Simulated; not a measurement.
Records of electronic-structure calculations.

**How much does W in Ru(0001), 2x2 scatter?**

The cell holds 64 atoms: 63 Ru and 1 W. Cell: a = 5.412 Å, b = 5.412 Å, c = 34.255 Å, α = 90.0°, β = 90.0°, γ = 120.0°. It derives from Ru. Regions: lead, 40 atoms (40 Ru); scattering region, 24 atoms (23 Ru and 1 W). The structure is stacked along c, and the current runs across the ab planes.

* method: plane-wave DFT, PBE, PAW files; relaxation with the lead's layers held; PAW set soft_1 (and 2 further levels or steps)
* program: unnamed code
* settings of one run: cutoff 420 eV, 5×5×1 k-mesh, Fermi-Dirac occupations, smearing width 0.1 eV, face Ru(0001), defect W, site substitutional, lateral cell 2x2, PAW set soft 1
* cost: 3 runs, 20 min in all on 4 threads of Intel Xeon Platinum 8259CL at 2.50GHz (Skylake/Cascade Lake), shared host (the runs of this entry)
* notes: The program’s warnings: symmetry narrowed by constraints. Spin-orbit coupling is left out, which matters for W.
* share of channels that pass, rigid: 0.794
* area resistance, rigid: 0.143 fΩ m²
* resistivity per at.% from the area resistance, times 3/4, rigid: 2.01 µΩ cm
* share of channels that pass, relaxed: 0.827
* area resistance, relaxed: 0.125 fΩ m²
* resistivity per at.% from the area resistance, times 3/4, relaxed: 1.75 µΩ cm

The plane of defects adds 0.12 fΩ m². Scaled to one atomic per cent that is 2.3 µΩ cm as it stands and 1.7 with the factor 3/4 for isotropic scattering on a spherical Fermi surface; with the reflection in place of the resistance taken as linear in the density it would be 1.4. These are rough estimates of the dilute value, not bounds. One W in each 2x2 cell reflects 17 % of the lead's channels.

[Hosts, paths, dates, database ids (printed as entryN), source tags and the programs' standing remarks are cut or masked in the printed files.]
